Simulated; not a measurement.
# Quasiparticle gap of WSSe/WSSe/WSSe (multilayer of trigonal-prismatic sheets), part 2 of 3

Wanted: the fundamental gap of WSSe/WSSe/WSSe (multilayer of trigonal-prismatic sheets) with a many-body correction, and what it costs.

LDA, then G0W0 on it, plane waves, PAW. Known limits of the many-body steps: not at the basis limit; coarse mesh for a sheet; no spin-orbit coupling.

So far: Set-up; Relaxing the structure.

## (3) Bands along the symmetry lines

Level of this step: DFT, LDA, plane waves, PAW; PAW set soft_1.

The cheap functional maps the bands first; the places of the edges decide which points the dearer methods must see.

The cell differs from the one that the last finished run ended in (c 58.800 → 54.600 Å).

The input, input.yaml:

```yaml
crystal:
  lattice:
    - [3.1867613034, 0.0, 0.0]
    - [-1.5933806517, 2.7598162445, 0.0]
    - [0.0, 0.0, 54.6]
  atoms:
    - { symbol: W, position: [0.3333333333, 0.6666666667, 0.3873155061] }
    - { symbol: S, position: [0.6666666667, 0.3333333333, 0.415326609] }
    - { symbol: Se, position: [0.6666666667, 0.3333333333, 0.3562229381] }
    - { symbol: W, position: [0.6666666667, 0.3333333333, 0.5015781352] }
    - { symbol: S, position: [0.3333333333, 0.6666666667, 0.5295834703] }
    - { symbol: Se, position: [0.3333333333, 0.6666666667, 0.4704310147] }
    - { symbol: W, position: [0.3333333333, 0.6666666667, 0.6158240096] }
    - { symbol: S, position: [0.6666666667, 0.3333333333, 0.6437770619] }
    - { symbol: Se, position: [0.6666666667, 0.3333333333, 0.5846717375] }
  periodic: [true, true, false]
kpoints:
  mp_grid: { grid: [9, 9, 1] }
  band_path:
    path:
      - [0, 0, 0]
      - [0.5, 0, 0]
      - [0.3333333333333, 0.3333333333333, 0]
      - [0, 0, 0]
    npoints: 10
hamiltonian:
  xc: lda
  pseudopotentials: { kind: paw, paw: { folder: soft_1 }, xc_functional: pbe }
scf:
  occupations: { method: fermi_dirac, width: 0.02 }
  n_extra_bands: 7
output:
  eigenvalues: true
  forces: true
  stress: true
  write_density: true
  write_potential: true
  elf: true
  volumetric_format: npy
```

The run is started by

```bash
dft run input.yaml --threads 3 --pin off --max-ram 92160MiB --backend cuda --events-out ev --progress --plain --runs-dir out --devices 1 --max-vram 13GiB
```

Numbers of over 12 decimals in the logs are rounded to 6 here.

What it wrote:

```text
[...]
GPUs: using 1 of 1 available (devices: 1).
[...]
GPU FFT provider: cuFFT
GPU libraries: cuBLAS 13.8.2, cuFFT 12.4.0, cuSOLVER 12.3.4
Crystal: 9 atoms, lattice volume = 480.200 Å³
Basis set: ecut = 420 eV, 9471 PW (Γ)
Bands: 61, of which v1, the nominal top of the filled ones, is band 54 counted from 1 (53 counted from 0)
Symmetry: 6 space group operations
[...]
k-points: 12 of 81 (time reversal used)
[...]
GPU buffer pool allocated for 216000 grid points (all kernels)
[...]
SCF iter   1: F=—  HF=-49158.438431 eV  |F-HF|=—  |Δ(HF+E_count)|=         —  Δρ=2.29e-2  dr2=4.46e0  ethr=3.10e-3  ⟨swp⟩=12.4  Hψ=4449  notcnv=0
[...]
SCF iter  17: F=-49157.157871 eV  HF=-49157.157871 eV  |F-HF|=4.34e-8  |Δ(HF+E_count)|=   5.00e-8  Δρ=3.30e-6  dr2=6.63e-8  ethr=9.26e-11  ⟨swp⟩=28.8  Hψ=9671  notcnv=0
SCF 1 converged in 17 iterations: F = -49157.157871 eV  dr2 = 6.63e-8
  Residual-converged pass: ⟨swp⟩=1.0  Hψ=780  notcnv=0  max |occ|·‖R‖ = 7.0e-9 eV (tolerance 1.0e-8 eV)  dr2=6.63e-8  dr2_onsite=1.10e-8  max |Δocc| = 3.1e-15
[...]
NSCF: frozen V_eff on 31 k-points
WARN: The output density's exchange-correlation potential varies sharply where the density is thin. Do not read a vacuum level from v_tot or v_xc, or from such a field of the output density. On a cell that repeats whose density bears no net charge and no dipole along the vacuum's axis use v_es (v_loc + v_h of the components); under efield.dipole_correction with no amplitude use v_es + v_field, which holds any externa [...]
SCF converged after 17 iterations
Free energy (F): -49157.157871 eV
[...]
Internal energy: -49157.157870 eV  (E = F + TS)
E sigma→0 (E₀):  -49157.157871 eV
Entropy (-TS):   -0.000000 eV (-0.000 meV/atom)
Fermi energy:    -4.709550 eV
[...]
--- Forces (eV/Å), atoms counted from 1 ---
  atom   1  W      0.00000000     0.00000000    -0.00000781
  atom   2  S      0.00000000     0.00000000     0.00046732
  atom   3  Se     0.00000000     0.00000000    -0.00040286
  atom   4  W      0.00000000     0.00000000    -0.00032226
  atom   5  S     -0.00000000    -0.00000000    -0.00033042
  atom   6  Se    -0.00000000     0.00000000     0.00062539
  atom   7  W      0.00000000     0.00000000     0.00016255
  atom   8  S      0.00000000    -0.00000000     0.00003997
  atom   9  Se     0.00000000     0.00000000     0.00031561
  max |Σ_I F_I| component: 5.47e-4 eV/Å
--- 2D stress c σ (N/m, compression-positive) ---
       -0.015230      -0.000000       0.000000
        0.000000      -0.015230       0.000000
        0.000000       0.000000       0.000000
  P = ½ c Tr σ = -0.0152 N/m
--- Band table (eV; the first three rows and the last of 12) ---
  k-point 0: bands = [... 50 lower, -6.2841, -6.0446, -5.5223, -4.9421, -3.2054, -3.2054, -2.9023 (-2.9023°), -2.9023 (-2.9023°), ... 3 higher]
  k-point 1: bands = [... 50 lower, -6.4793, -6.0713, -5.6351, -5.1771, -3.5890, -3.3368, -3.2010, -2.8723, ... 3 higher]
  k-point 2: bands = [... 50 lower, -6.7082, -6.6466, -6.2728, -5.7548, -4.1938, -3.5757, -3.5488, -3.0708, ... 3 higher]
  k-point 11: bands = [... 50 lower, -7.3968, -6.2991, -5.7117, -5.0870, -4.4039, -3.7995, -3.3978, -3.1909, ... 3 higher]
  ° read free of the cell's end (the report's vacuum.weakly_bound_levels)
```

Wall time 11 s (1 × NVIDIA H100 80GB HBM3 (shared by 6 runs) with 3 threads of AMD EPYC 7R13 (Zen 3), shared host); peak memory 1.2 GiB.

This step gave:

| Quantity | Value |
| --- | --- |
| filled bands | 54 |
| gap | 0.4265 eV |
| valence top at | Γ |
| conduction bottom at | k = (0.167, 0.167, 0.000) |
| least direct gap | 0.6831 eV |
| cell height | 54.6 Å |
| thickness between outer atoms | 15.70 Å |
| ionisation potential (top face) | 5.900 eV |
| electron affinity (top face) | 5.474 eV |

The gap is indirect, with the least direct gap 0.26 eV higher.

Electronic bands along the path, in eV, zero at the top of the highest nominally filled band:

| point | band 51 | band 52 | band 53 | band 54 | band 55 | band 56 | band 57 | band 58 |
| --- | --- | --- | --- | --- | --- | --- | --- | --- |
| Γ | -1.34 | -1.10 | -0.58 | 0.00 | 1.74 | 1.74 | 2.04 | 2.04 |
| halfway | -1.84 | -1.68 | -1.51 | -0.98 | 0.73 | 1.30 | 1.40 | 1.89 |
| M | -1.69 | -1.64 | -1.04 | -1.01 | 1.51 | 1.76 | 2.11 | 2.38 |
| halfway | -2.28 | -1.71 | -1.11 | -0.48 | 1.18 | 1.76 | 2.09 | 2.19 |
| K | -2.45 | -1.36 | -0.77 | -0.14 | 0.54 | 1.14 | 1.54 | 1.75 |
| halfway | -2.05 | -1.51 | -1.45 | -0.83 | 0.43 | 1.06 | 1.37 | 1.62 |
| Γ | -1.34 | -1.10 | -0.58 | 0.00 | 1.74 | 1.74 | 2.04 | 2.04 |

ELF in the ca plane at fractional y = 0.333, with atoms of S and Se and W within 0.2 Å of it. It is the smooth field of the valence electrons, not physical close to the nuclei.

Ten even steps from '0' (0.00) to '9' (0.92), each cell a mean:
```
00000000013688887752236888961024554245424553
00000000025899844763247636994001232476652221
00000000136899611563247303995000122561563210
00000000025899855763247746994001232466752321
00000000002578888752236888861034565335424654
00000000000123455422322454310267776432246777
00000000000000122212421221000378777543357888
00000000000134566522223565410257776422246777
```
Columns run along c (16.0 Å, from fractional 0.25 to 0.55 of the cell), rows up along a (3.2 Å). Atoms in or near the plane, at fractional coordinates: S at (0.42, 0.67), Se at (0.36, 0.67), W at (0.50, 0.67).

Electrostatic potential energy in the ca plane at fractional y = 0.333, with atoms of S and Se and W within 0.2 Å of it. With pseudopotentials it is smooth inside the atoms' cores, unlike the true potential.

Values in eV, 5 rows by 16 columns, each cell a mean:
```
 -1  -1  -1  -1  -5 -20 -16  -9 -25 -22  -2  -3 -10 -39 -21  -3
 -1  -1  -1  -1  -8  -9 -16  -7 -38 -35  -2  -2 -15 -49 -31  -2
 -1  -1  -1  -1  -5 -19 -16  -9 -25 -22  -2  -4 -11 -40 -21  -3
 -1  -1  -1  -1  -2  -7 -10 -20  -8  -4  -2 -10 -11 -10  -9  -9
 -1  -1  -1  -1  -2  -6  -9 -20  -8  -3  -2 -10 -10  -9  -8  -9
```
Columns run along c (16.0 Å, from fractional 0.25 to 0.55 of the cell; values clipped at the 3rd and 97th percentile), rows up along a (3.2 Å). Atoms in or near the plane, at fractional coordinates: S at (0.42, 0.67), Se at (0.36, 0.67), W at (0.50, 0.67).

## (4) The quasiparticle correction

G0W0 replaces the xc potential by the self-energy, built once from these orbitals. Only a window of levels is corrected, while the sums run over the empty bands that the input names. This step takes PAW set soft_1 files.

This step: G0W0 on LDA, plane waves, PAW; PAW set soft_1.

input.yaml, the sections that differ from step 3:

```yaml
kpoints:
  mp_grid: { grid: [9, 9, 1] }
scf:
  occupations: { method: fixed }
  convergence: { dr2_threshold: 1.0e-10 }
gw:
  n_empty_bands: 638
  ecut_chi: 70.0
  qp_bands: [v3, c3]
  qp_kpoints: band_edges
  screening: { model: contour_deformation }
# crystal, hamiltonian: as in step 3
# output: removed
```

What it wrote:

```text
GPUs: using 1 of 1 available (devices: 1).
[...]
GPU FFT provider: cuFFT
GPU libraries: cuBLAS 13.8.2, cuFFT 12.4.0, cuSOLVER 12.3.4
Crystal: 9 atoms, lattice volume = 480.200 Å³
Basis set: ecut = 420 eV, 9471 PW (Γ)
Bands: 65, of which v1, the nominal top of the filled ones, is band 54 counted from 1 (53 counted from 0)
Symmetry: 6 space group operations
[...]
k-points: 12 of 81 (time reversal used)
[...]
GPU buffer pool allocated for 216000 grid points (all kernels)
[...]
SCF iter   1: F=—  HF=-49158.436028 eV  |F-HF|=—  |Δ(HF+E_count)|=         —  Δρ=2.28e-2  dr2=4.46e0  ethr=3.10e-3  ⟨swp⟩=7.1  Hψ=3875  notcnv=0  defer=89
[...]
SCF iter  23: F=-49157.157871 eV  HF=-49157.157871 eV  |F-HF|=4.07e-10  |Δ(HF+E_count)|=  2.84e-10  Δρ=8.00e-8  dr2=6.27e-11  ethr=1.00e-12  ⟨swp⟩=19.2  Hψ=5131  notcnv=0
SCF 1 converged in 23 iterations: F = -49157.157871 eV  dr2 = 6.27e-11
[...]
the band table was solved once the SCF had ended and its energy, with any forces and stress, was formed, with the checks that follow a solve (4253 applications of the Hamiltonian). They found nothing against the state; the energy, forces and stress were not computed again (output.eigenvalues in the input reference)
[...]
WARN: eigensolver did not converge (k=11): 2 band(s) unlocked after 6 eigensolves, warm-restarted (20 sweeps on the last) at ethr=1.30e-11 eV (storage-precision floor; scheduled 1.00e-12 eV) (lowest unlocked band 695, counted from 0; max residual 4.87e-4 eV among the unlocked bands, 4.87e-4 eV over every band; other slots of this pass that fall short are told together in one closing line; warning suppressed until the next SCF loop or pass starts)
G₀W₀ screening: q 1/12
[... further progress lines ...]
[...]
SCF converged after 23 iterations
Free energy (F): -49157.157871 eV
[...]
Internal energy: -49157.157871 eV  (E = F + TS)
E sigma→0 (E₀):  -49157.157871 eV
Fermi energy:    -4.942247 eV
[...]
--- Band table (eV; the first three rows and the last of 12) ---
  k-point 0: bands = [... 50 lower, -6.2842, -6.0446, -5.5225, -4.9422, -3.2055, -3.2055, -2.9023 (-2.9023°), -2.9023 (-2.9023°), ... 7 higher]
  k-point 1: bands = [... 50 lower, -6.4794, -6.0714, -5.6352, -5.1772, -3.5890, -3.3369, -3.2011, -2.8725, ... 7 higher]
  k-point 2: bands = [... 50 lower, -6.7084, -6.6467, -6.2729, -5.7550, -4.1939, -3.5758, -3.5488, -3.0709, ... 7 higher]
  k-point 11: bands = [... 50 lower, -7.3969, -6.2991, -5.7118, -5.0871, -4.4039, -3.7996, -3.3978, -3.1910, ... 7 higher]
  ° read free of the cell's end (the report's vacuum.weakly_bound_levels)
--- G₀W₀: contour deformation, 8 samples at zero and on the imaginary axis and 2 off it, 81 q-points, 638 empty bands' worth ---
  eigenvalues of the whole cell's RPA ε∞ on this k-mesh (on a slab, of 1 + 4πα/V) = 1.2921, 5.7181, 5.7181; static W/v taken at q = 0 is 0.312190
  band pass: the eigensolver left bands unlocked in 1 slot; of largest residual, k=11: 1 band unlocked, the lowest band 696 (counted from 1), max residual 4.87e-4 eV over all its bands; `*` marks the rows of those k-points, and any row can be off: every row's sums read bands of every k-point
  gw.qp_kpoints: band_edges: 11 of 12 stored k-points solved, in 1 pass; an edge of the gap read off the rows below is read off those points alone
    valence top: of the k-points left out ik 8 came nearest to being solved in a further pass, in band 54 (counted from 1, as in the quasiparticle table): it holds the edge there only if its correction is more favourable than any solved in that band by at least 0.566 eV; those differ by 0.239 eV
    conduction bottom: of the k-points left out ik 8 came nearest to being solved in a further pass, in band 55 (counted from 1, as in the quasiparticle table): it holds the edge there only if its correction is more favourable than any solved in that band by at least 0.841 eV; those differ by 0.193 eV
    ik  band        ε_KS         Σx   Σc(E_QP)       V_xc       Z   E_QP_lin       E_QP  E_QP is
     0    52     -6.0446   -18.5384     1.2589   -17.3305  0.7522    -5.9937    -5.9936  root
     0    53     -5.5225   -18.6543     0.9226   -17.8700  0.7507    -5.3844    -5.3841  root
     0    54     -4.9422   -18.9799     0.7134   -18.4556  0.7518    -4.7535    -4.7531  root
     0    55     -3.2055   -13.8669    -4.0024   -18.6668  0.7478    -2.3919    -2.4080  root
     0    56     -3.2055   -13.8669    -4.0024   -18.6668  0.7478    -2.3919    -2.4080  root
     0    57     -2.9023   -13.9796    -3.9114   -18.6600  0.7363    -2.1134    -2.1332  root
     1    52     -6.0714   -18.9639     1.3050   -17.7309  0.7546    -5.9995    -5.9993  root
     1    53     -5.6352   -18.7326     1.1970   -17.6291  0.7513    -5.5418    -5.5416  root
     1    54     -5.1772   -18.9252     0.8845   -18.2037  0.7485    -5.0145    -5.0141  root
     1    55     -3.5890   -13.3217    -3.7418   -17.8316  0.7536    -2.8060    -2.8210  root
     1    56     -3.3369   -13.9018    -4.0387   -18.7431  0.7504    -2.5191    -2.5342  root
     1    57     -3.2011   -14.1059    -3.8815   -18.7382  0.7389    -2.4339    -2.4503  root
     2    52     -6.6467   -18.5686     1.7312   -16.8338  0.7474    -6.6503    -6.6503  root
     2    53     -6.2729   -18.8071     1.4847   -17.3926  0.7484    -6.2028    -6.2027  root
     2    54     -5.7550   -18.8930     1.2811   -17.7182  0.7400    -5.6489    -5.6486  root
     2    55     -4.1939   -13.1013    -3.6286   -17.4490  0.7586    -3.4642    -3.4750  root
     2    56     -3.5758   -14.4550    -3.8153   -19.0372  0.7436    -2.7941    -2.8089  root
     2    57     -3.5488   -13.6855    -3.8316   -18.2840  0.7599    -2.7699    -2.7821  root
     3    52     -6.7755   -18.7257     1.7774   -16.9669  0.7426    -6.7570    -6.7570  root
     3    53     -6.2736   -19.3713     1.8390   -17.5552  0.7484    -6.2506    -6.2507  root
     3    54     -6.2506   -18.5827     1.5074   -17.1400  0.7345    -6.1860    -6.1858  root
     3    55     -3.9635   -13.5461    -3.9125   -18.2030  0.7523    -3.2056    -3.2192  root
     3    56     -3.6875   -15.3944    -4.0673   -20.2910  0.7414    -2.8406    -2.8582  root
     3    57     -3.3148   -13.8111    -4.0199   -18.5895  0.7547    -2.5428    -2.5564  root
     4    52     -6.6129   -18.8267     1.8674   -16.9484  0.7589    -6.6239    -6.6239  root
     4    53     -6.0616   -18.1200     1.5166   -16.5904  0.7442    -6.0746    -6.0746  root
     4    54     -5.9846   -18.8475     1.8483   -16.9712  0.7550    -6.0127    -6.0127  root
     4    55     -3.4844   -16.5152    -4.4482   -21.8578  0.7337    -2.5656    -2.5900  root
     4    56     -3.3486   -14.0877    -4.3613   -19.2257  0.7376    -2.5537    -2.5720  root
     4    57     -2.8860   -16.5075    -4.4639   -21.8538  0.7370    -1.9819    -2.0035  root
     5    52     -6.3322   -18.9986     1.4447   -17.6380  0.7499    -6.2483    -6.2480  root
     5    53     -5.9514   -18.9035     1.4876   -17.4708  0.7533    -5.8965    -5.8964  root
     5    54     -5.5199   -18.9969     1.2133   -17.8962  0.7421    -5.4076    -5.4072  root
     5    55     -4.1533   -13.2000    -3.5638   -17.4922  0.7586    -3.4139    -3.4248  root
     5    56     -3.6451   -13.7945    -3.8734   -18.4712  0.7602    -2.8286    -2.8420  root
     5    57     -3.5254   -14.0703    -3.8394   -18.6668  0.7459    -2.7538    -2.7682  root
     6    52     -6.5918   -18.8626     1.9313   -16.9002  0.7462    -6.6229    -6.6229  root
     6    53     -6.4242   -19.2433     1.5453   -17.7930  0.7476    -6.3292    -6.3291  root
     6    54     -5.8304   -19.3068     1.4135   -18.0005  0.7410    -5.7235    -5.7233  root
     6    55     -4.4263   -13.3134    -3.5369   -17.5597  0.7596    -3.7075    -3.7168  root
[...]
9    52     -6.7589   -18.9085     2.3073   -16.4814  0.7399    -6.8791    -6.8788  root
     9    53     -6.3380   -19.1196     1.2252   -18.0575  0.7487    -6.1754    -6.1749  root
     9    54     -5.7312   -19.0875     1.1843   -18.0516  0.7438    -5.5832    -5.5828  root
     9    55     -4.2866   -13.4871    -3.5712   -17.7596  0.7588    -3.5758    -3.5853  root
     9    56     -3.6725   -13.6110    -3.7326   -18.0744  0.7598    -2.9313    -2.9418  root
     9    57     -3.2024   -14.7404    -4.3549   -19.9301  0.7419    -2.3478    -2.3676  root
    10    52     -6.6263   -18.6014     0.8325   -17.9308  0.7507    -6.4648    -6.4643  root
    10    53     -6.0312   -18.5811     0.8324   -17.9356  0.7545    -5.8449    -5.8443  root
    10    54     -5.4102   -18.5974     0.8124   -17.9565  0.7496    -5.2392    -5.2388  root
    10    55     -3.9748   -15.4615    -3.8336   -20.0919  0.7464    -3.1625    -3.1781  root
    10    56     -3.4288   -14.8395    -3.8726   -19.4864  0.7527    -2.6418    -2.6547  root
    10    57     -3.1010   -13.2202    -4.1856   -18.1881  0.7516    -2.3036    -2.3187  root
    11    52     -6.2991   -18.5784     0.5221   -18.2557  0.7523    -6.1002    -6.0996  root *
    11    53     -5.7118   -18.5161     0.5153   -18.2245  0.7566    -5.4888    -5.4881  root *
    11    54     -5.0871   -18.5540     0.4965   -18.2685  0.7524    -4.8766    -4.8760  root *
    11    55     -4.4039   -15.7706    -3.6378   -20.2298  0.7508    -3.5699    -3.5827  root *
    11    56     -3.7996   -15.7726    -3.6519   -20.2337  0.7545    -2.9785    -2.9905  root *
    11    57     -3.3978   -12.0719    -4.0637   -16.8746  0.7611    -2.6468    -2.6589  root *
```

Wall time 2.9 min (1 × NVIDIA H100 80GB HBM3 (shared by 6 runs) with 3 threads); peak memory 3.7 GiB; 4.9 min of CPU time.

Numbers from this step:

```
bands summed                                 : 692
plane waves in the screening matrix          : 627
q-points in the mesh                         : 81
G0W0 gap on the mesh                         : 1.036 eV
k of the valence top                         : 0, 0, 0
k of the conduction bottom                   : 0.1111, 0.2222, 0
starting gap on the mesh                     : 0.5160 eV
Z at the valence top                         : 0.7518
Z at the conduction bottom                   : 0.7596
least direct G0W0 gap on the computed points : 1.293 eV
```

The gap on the mesh goes from 0.52 eV to 1.04 eV, a correction of +0.52 eV. Between the two edge states, bare exchange in place of the xc potential would open the gap by 4.77 eV, and correlation takes back 4.25 eV. The start differs from the 0.43 eV found before because this mesh misses an edge.

Limits: finite bands, cutoff and mesh; coarse mesh for a sheet; no spin-orbit coupling. v1 is the top filled band, c1 the lowest empty one. Levels before and after the correction, in eV, zero at the valence-band top of each column:

|  | conduction bottom | valence top |
| --- | --- | --- |
| Kohn-Sham | 0.52 | 0.00 |
| G0W0 | 1.04 | 0.00 |

|  | level | occupation | energy (eV) |
| --- | --- | --- | --- |
| Kohn-Sham | Γ v3 | 2 | -1.102 |
| Kohn-Sham | Γ v2 | 2 | -0.580 |
| Kohn-Sham | Γ v1 | 2 | 0.000 |
| Kohn-Sham | Γ c1-c2 | 0 | 1.737 |
| Kohn-Sham | Γ c3 | 0 | 2.040 |
| Kohn-Sham | (0.111 0.222 0) v3 | 2 | -1.650 |
| Kohn-Sham | (0.111 0.222 0) v2 | 2 | -1.482 |
| Kohn-Sham | (0.111 0.222 0) v1 | 2 | -0.888 |
| Kohn-Sham | (0.111 0.222 0) c1 | 0 | 0.516 |
| Kohn-Sham | (0.111 0.222 0) c2 | 0 | 1.156 |
| Kohn-Sham | (0.111 0.222 0) c3 | 0 | 1.365 |
| G0W0 | Γ v3 | 2 | -1.241 |
| G0W0 | Γ v2 | 2 | -0.631 |
| G0W0 | Γ v1 | 2 | 0.000 |
| G0W0 | Γ c1-c2 | 0 | 2.345 |
| G0W0 | Γ c3 | 0 | 2.620 |
| G0W0 | (0.111 0.222 0) v3 | 2 | -1.870 |
| G0W0 | (0.111 0.222 0) v2 | 2 | -1.576 |
| G0W0 | (0.111 0.222 0) v1 | 2 | -0.970 |
| G0W0 | (0.111 0.222 0) c1 | 0 | 1.036 |
| G0W0 | (0.111 0.222 0) c2 | 0 | 1.707 |
| G0W0 | (0.111 0.222 0) c3 | 0 | 1.990 |

The parts of the quasiparticle energy at the two band edges (eV; QP = start + Σx + Σc − Vxc):

| run | edge | start | Σx | Σc | Vxc | Z | QP |
| --- | --- | --- | --- | --- | --- | --- | --- |
| G0W0 | valence top | -4.94 | -18.98 | 0.71 | -18.46 | 0.75 | -4.75 |
| G0W0 | conduction bottom | -4.43 | -13.31 | -3.54 | -17.56 | 0.76 | -3.72 |

The mesh misses an edge: the LDA gap is 0.52 eV on it and 0.43 eV over path and its own mesh together. Taking the shift of +0.52 eV as rigid gives 0.95 eV for the zone.

[end of part 2 of 3]

[Paths, hosts, dates, memory and timing lines, banners, echoed tables and standing remarks are left out of the program output.]

[Logs are printed without paths, hosts, clocks, repeated set-up lines and the standing remarks that a program may print on its own settings, such as how far it seeks lower states.]

[Runs of the session that timed out or met a known fault of the program may be left out.]

[Cells called generated may have been cut or substituted from an entry of the Crystallography Open Database or the Materials Project.]

[Hosts, paths, dates, database ids (printed as entryN), source tags and the programs' standing remarks are cut or masked in the printed files.]
